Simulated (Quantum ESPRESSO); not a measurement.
# Carriers in Sr2SeS (invented, CuAu-ordered zincblende type), part 4 of 6

How do electrons and holes move in Sr2SeS (invented, CuAu-ordered zincblende type)? Find the band edges, their curvature and the transport coefficients against doping.

Quantum ESPRESSO 7.5; DFT LDA, scalar-relativistic, plane waves, GBRV ultrasoft pseudopotentials.

So far, gap on the ground-state mesh (eV): step 2 (a first look on a coarse mesh) 2.38; step 3 (relaxation) 2.60. The relaxed cell has a = 4.696, c = 6.644 Å (conventional setting).

## Step 5: Bands over the whole zone

A mesh of 12×12×10 points at fixed density shows where the extrema lie and feeds the interpolation.

The input, nscf.in:

```
 &control
  verbosity = 'high'
    calculation='nscf',
    prefix='x',
    outdir='./tmp',
    pseudo_dir='./pseudo',
 /
 &system
  nbnd = 26
    ibrav=0,
    nat=4,
    ntyp=3,
    ecutwfc=40.0,
    ecutrho=240.0,
    occupations='fixed',
 /
 &electrons
  diago_full_acc = .true.
  diago_thr_init = 1.0d-9
    conv_thr=1.0d-12,
    mixing_beta=0.7,
    electron_maxstep=100,
 /
ATOMIC_SPECIES
 S      32.0600  S.upf
 Se     78.9710  Se.upf
 Sr     87.6200  Sr.upf
CELL_PARAMETERS angstrom
     4.695997704    0.000000000    0.000000000
     0.000000000    4.695997704    0.000000000
     0.000000000    0.000000000    6.643879119
ATOMIC_POSITIONS crystal
 S      0.000000000   0.000000000   0.000000000
 Se     0.500000000   0.500000000   0.500000000
 Sr     0.000000000   0.500000000   0.237916305
 Sr     0.500000000   0.000000000   0.762083695
K_POINTS automatic
 12 12 10 0 0 0
```

Launch:

```
$ OMP_NUM_THREADS=1 mpirun -n 4 pw.x -nk 4 -in nscf.in > nscf.out
```

The log of the run:

```text
[banner, memory and clock lines left out]
Program PWSCF v.7.5

     Atomic positions and unit cell read from directory:
     ./tmp/x.save/

     Message from routine setup:
     using ibrav=0 with symmetry is DISCOURAGED, use correct ibrav instead

     G-vector sticks info

     bravais-lattice index     =            0
     lattice parameter (alat)  =       8.8741  a.u.
     unit-cell volume          =     988.7217 (a.u.)^3
     number of atoms/cell      =            4
     number of atomic types    =            3
     number of electrons       =        32.00
     number of Kohn-Sham states=           26
     kinetic-energy cutoff     =      40.0000  Ry
     charge density cutoff     =     240.0000  Ry
     Exchange-correlation= SLA  PZ   NOGX NOGC
                           (   1   1   0   0   0   0   0)

     celldm(1)=   8.874150  celldm(2)=   0.000000  celldm(3)=   0.000000
     celldm(4)=   0.000000  celldm(5)=   0.000000  celldm(6)=   0.000000

     crystal axes: (cart. coord. in units of alat)
               a(1) = (   1.000000   0.000000   0.000000 )
               a(2) = (   0.000000   1.000000   0.000000 )
               a(3) = (   0.000000   0.000000   1.414796 )

     reciprocal axes: (cart. coord. in units 2 pi/alat)
               b(1) = (  1.000000  0.000000  0.000000 )
               b(2) = (  0.000000  1.000000  0.000000 )
               b(3) = (  0.000000  0.000000  0.706816 )

     PseudoPot. # 1 for S  read from file:
     ./pseudo/S.upf
     Pseudo is Ultrasoft + core correction, Zval =  6.0
     Using radial grid of  907 points,  6 beta functions with:
                l(1) =   0
                l(2) =   0
                l(3) =   1
                l(4) =   1
                l(5) =   2
                l(6) =   2
     Q(r) pseudized with  8 coefficients,  rinner =    1.300   1.300   1.300
                                                       1.300   1.300

     PseudoPot. # 2 for Se read from file:
     ./pseudo/Se.upf
     Pseudo is Ultrasoft + core correction, Zval =  6.0
     Using radial grid of  877 points,  6 beta functions with:
                l(1) =   0
                l(2) =   0
                l(3) =   1
                l(4) =   1
                l(5) =   2
                l(6) =   2
     Q(r) pseudized with  8 coefficients,  rinner =    1.300   1.300   1.300
                                                       1.300   1.300

     PseudoPot. # 3 for Sr read from file:
     ./pseudo/Sr.upf
     Pseudo is Ultrasoft + core correction, Zval = 10.0
     Using radial grid of  883 points,  6 beta functions with:
                l(1) =   0
                l(2) =   0
                l(3) =   1
                l(4) =   1
                l(5) =   2
                l(6) =   2
     Q(r) pseudized with  6 coefficients,  rinner =    1.400   1.400   1.400
                                                       1.400   1.400

     atomic species   valence    mass     pseudopotential
     S                 6.00    32.06000     S ( 1.00)
     Se                6.00    78.97100     Se( 1.00)
     Sr               10.00    87.62000     Sr( 1.00)

      8 Sym. Ops. (no inversion) found

   Cartesian axes

     site n.     atom                  positions (alat units)
         1        S      tau(   1) = (   0.0000000   0.0000000   0.0000000  )
         2        Se     tau(   2) = (   0.5000000   0.5000000   0.7073980  )
         3        Sr     tau(   3) = (   0.0000000   0.5000000   0.3366031  )
         4        Sr     tau(   4) = (   0.5000000   0.0000000   1.0781930  )

   Crystallographic axes

     site n.     atom                  positions (cryst. coord.)
         1        S      tau(   1) = (  0.0000000  0.0000000  0.0000000  )
         2        Se     tau(   2) = (  0.5000000  0.5000000  0.5000000  )
         3        Sr     tau(   3) = (  0.0000000  0.5000000  0.2379163  )
         4        Sr     tau(   4) = (  0.5000000  0.0000000  0.7620837  )

     number of k points=   168
                       cart. coord. in units 2pi/alat
        k(    1) = (   0.0000000   0.0000000   0.0000000), wk =   0.0013889
        k(    2) = (   0.0000000   0.0000000   0.0706816), wk =   0.0027778
        k(    3) = (   0.0000000   0.0000000   0.1413631), wk =   0.0027778
        k(    4) = (   0.0000000   0.0000000   0.2120447), wk =   0.0027778
        k(    5) = (   0.0000000   0.0000000   0.2827263), wk =   0.0027778
        k(    6) = (   0.0000000   0.0000000  -0.3534078), wk =   0.0013889
        [...]

                       cryst. coord.
        k(    1) = (   0.0000000   0.0000000   0.0000000), wk =   0.0013889
        k(    2) = (   0.0000000   0.0000000   0.1000000), wk =   0.0027778
        k(    3) = (   0.0000000   0.0000000   0.2000000), wk =   0.0027778
        k(    4) = (   0.0000000   0.0000000   0.3000000), wk =   0.0027778
        k(    5) = (   0.0000000   0.0000000   0.4000000), wk =   0.0027778
        k(    6) = (   0.0000000   0.0000000  -0.5000000), wk =   0.0013889
        [...]

     Dense  grid:    61997 G-vectors     FFT dimensions: (  45,  45,  64)

     Smooth grid:    33807 G-vectors     FFT dimensions: (  36,  36,  54)

     Dynamical RAM for                 wfc:       1.68 MB

     Dynamical RAM for     wfc (w. buffer):       1.68 MB

     Dynamical RAM for           str. fact:       2.84 MB

     Dynamical RAM for           local pot:       0.00 MB

     Dynamical RAM for          nlocal pot:       4.64 MB

     Dynamical RAM for                qrad:       3.73 MB

     Dynamical RAM for          rho,v,vnew:       5.80 MB

     Dynamical RAM for           G-vectors:       3.81 MB

     Dynamical RAM for          h,s,v(r/c):       0.12 MB

     Dynamical RAM for          <psi|beta>:       0.03 MB

     Dynamical RAM for                 psi:       3.35 MB

     Dynamical RAM for                hpsi:       3.35 MB

     Dynamical RAM for                spsi:       3.35 MB

     Dynamical RAM for      wfcinit/wfcrot:       3.37 MB

     Dynamical RAM for           addusdens:      45.17 MB

     Check: negative core charge=   -0.000003

     The potential is recalculated from file :
     ./tmp/x.save/charge-density

     negative rho (up, down):  1.322E-01 0.000E+00
     Starting wfcs are   34 randomized atomic wfcs

     Band Structure Calculation
     Davidson diagonalization with overlap

     Computing kpt #:     1  of    42 on this pool

     Computing kpt #:     2  of    42 on this pool

     Computing kpt #:     3  of    42 on this pool

     Computing kpt #:     4  of    42 on this pool

     Computing kpt #:     5  of    42 on this pool

     Computing kpt #:     6  of    42 on this pool

     Computing kpt #:     7  of    42 on this pool

     Computing kpt #:     8  of    42 on this pool
     c_bands:  1 eigenvalues not converged

     Computing kpt #:     9  of    42 on this pool

     Computing kpt #:    10  of    42 on this pool

     Computing kpt #:    11  of    42 on this pool

     Computing kpt #:    12  of    42 on this pool

     Computing kpt #:    13  of    42 on this pool

     Computing kpt #:    14  of    42 on this pool

     Computing kpt #:    15  of    42 on this pool

     Computing kpt #:    16  of    42 on this pool

[...]
Computing kpt #:    35  of    42 on this pool

     Computing kpt #:    36  of    42 on this pool

     Computing kpt #:    37  of    42 on this pool

     Computing kpt #:    38  of    42 on this pool

     Computing kpt #:    39  of    42 on this pool

     Computing kpt #:    40  of    42 on this pool

     Computing kpt #:    41  of    42 on this pool

     Computing kpt #:    42  of    42 on this pool

     ethr =  1.00E-09,  avg # of iterations = 60.3

     End of band structure calculation

          k = 0.0000 0.0000 0.0000 (  4185 PWs)   bands (ev):

   -30.2651 -30.2568 -12.5615 -12.3903 -12.3903 -12.3351 -12.3295 -12.3295
    -7.4412  -6.8504   1.4895   2.3332   2.3332   2.3953   2.8832   2.8832
     5.4793   6.2517   7.8204   8.5074   8.5507   9.6871   9.6871   9.9013
    10.7344  10.7713

          k = 0.0000 0.0000 0.0707 (  4205 PWs)   bands (ev):

   -30.2649 -30.2570 -12.5565 -12.3893 -12.3893 -12.3412 -12.3305 -12.3305
    -7.4303  -6.8598   1.4972   2.3394   2.3394   2.3455   2.8730   2.8730
     5.5856   6.2762   7.8896   8.4446   8.5298   9.7330   9.7330   9.8504
    10.7920  10.7970

          k = 0.0000 0.0000 0.1414 (  4221 PWs)   bands (ev):

   -30.2644 -30.2576 -12.5418 -12.3866 -12.3866 -12.3586 -12.3332 -12.3332
    -7.3999  -6.8861   1.5222   2.2181   2.3570   2.3570   2.8453   2.8453
     5.8769   6.3566   8.0612   8.1829   8.5960   9.7135   9.8658   9.8658
    10.5505  10.8600

          k = 0.0000 0.0000 0.2120 (  4209 PWs)   bands (ev):

   -30.2636 -30.2584 -12.5185 -12.3851 -12.3829 -12.3829 -12.3370 -12.3370
    -7.3572  -6.9237   1.5688   2.0567   2.3816   2.3816   2.8081   2.8081
     6.2805   6.5126   7.8345   8.2463   8.7013   9.5272   9.9769  10.0690
    10.0690  10.9096

     [... levels at further points cut ...]
          k =-0.5000-0.5000-0.3534 (  4296 PWs)   bands (ev):

   -30.2570 -30.2570 -12.5397 -12.5383 -12.4344 -12.3855 -12.3855 -12.3813
    -7.0859  -6.7035   1.9734   1.9734   2.2221   2.2221   2.7485   2.8521
     6.2258   6.4282   7.7409   7.7409   9.3913   9.3913   9.4963   9.9955
    10.9390  10.9390

     highest occupied, lowest unoccupied level (ev):     2.8832    5.4793

     XML data file, pseudopotentials, collected wavefunctions
```

Run time: 98 s. Hardware: 4 MPI ranks of Arm Neoverse V1, shared host; peak memory 0.1 GiB.

This step gave:

| Item | Value |
| --- | --- |
| gap on the band mesh | 2.596 eV |

(Continued in part 5 of 6.)

[Launcher and loader lines and one remark on files are left out of these logs.]

[Logs are printed without paths, hosts, clocks, repeated set-up lines and the standing remarks that a program may print on its own settings, such as how far it seeks lower states.]

[Hosts, paths, dates, database ids (printed as entryN), source tags and the programs' standing remarks are cut or masked in the printed files.]
